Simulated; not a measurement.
# 2H-MoTe2 monolayer: dipole of the cell against applied field, fitted and tested on a withheld row

System: 2H-MoTe2 monolayer, 2 Te and 1 Mo in the cell. Cell as run: a = 3.503, b = 3.503, c = 21.630 Å, angles 90.0, 90.0, 120.0°, 3 atoms. From the study “2H-MoTe2 monolayer in a perpendicular field”.

Method: plane-wave DFT, PBE-D4, built-in PAW; response to a field along the normal, atoms held. Semilocal functionals give gaps that are too small, and excitons are not included. Spin-orbit coupling is left out, which matters for the bands of elements this heavy.

Computed values, one withheld:

```
applied field (V/Å)  dipole of the cell (e·Å)
              -0.25                   -0.0929
              -0.03                   -0.0111
                  0                    0.0000
               0.03                    0.0111
               0.15                         ?
               0.25                    0.0929
```

Q: Choose a law, fit it, and give the withheld dipole of the cell (applied field = 0.15 V/Å).

**Law.** In a weak field the induced dipole is proportional to the field, so the points should lie on a straight line whose intercept is the permanent dipole. In symbols, p = c0 + c1 F, with dipole of the cell in e·Å.

**Fit.** Least squares on 5 rows: the means are 0 for F and 0 for the value; the sums about the means are Sxx = 0.1268 and Sxy = 0.047116. So c1 = Sxy/Sxx = 0.371577 and c0 = 0 − c1 × 0 = 0.

```
applied field (V/Å)  computed       fit  computed − fit
              -0.25   -0.0929  -0.09289        -0.00001
              -0.03   -0.0111  -0.01115         0.00005
                  0    0.0000   0.00000         0.00000
               0.03    0.0111   0.01115        -0.00005
               0.25    0.0929   0.09289         0.00001
```

The slope, 0.372 e Å²/V, is the response of the cell; times 14.40 eV Å it is a polarisability volume α of 5.35 Å³. Over the cell's area of 10.63 Å², 4πα/A = 6.33 Å, which in a slab model is d (1 − 1/ε).

**Prediction.** At applied field = 0.15 V/Å the law predicts 0.05574 e·Å. The computed value is 0.0557 e·Å, within one unit of its last digit of the prediction. The row lies between fitted rows, so this is an interpolation. The miss is of the size of the rounding of the printed values.

Measured cost of this study's runs, whether or not they are used above (PBE-D4, Te2Mo, 3 atoms, k-mesh 18×18×1, cutoff 420 eV), all on 2 threads of Arm Neoverse N1, shared host:

| run | runs | wall time |
| --- | --- | --- |
| SCF, bands and DOS | 2 | 50 to 56 s each |
| SCF and bands | 4 | 38 to 41 s each |

[Logs are printed without paths, hosts, clocks, repeated set-up lines and the standing remarks that a program may print on its own settings, such as how far it seeks lower states.]

[Hosts, paths, dates, database ids (printed as entryN), source tags and the programs' standing remarks are cut or masked in the printed files.]

[Maps of the electrostatic potential energy from the program leave out the sawtooth potential of an applied field or a dipole correction, so their vacuum need not be flat; planar profiles and work functions include it.]
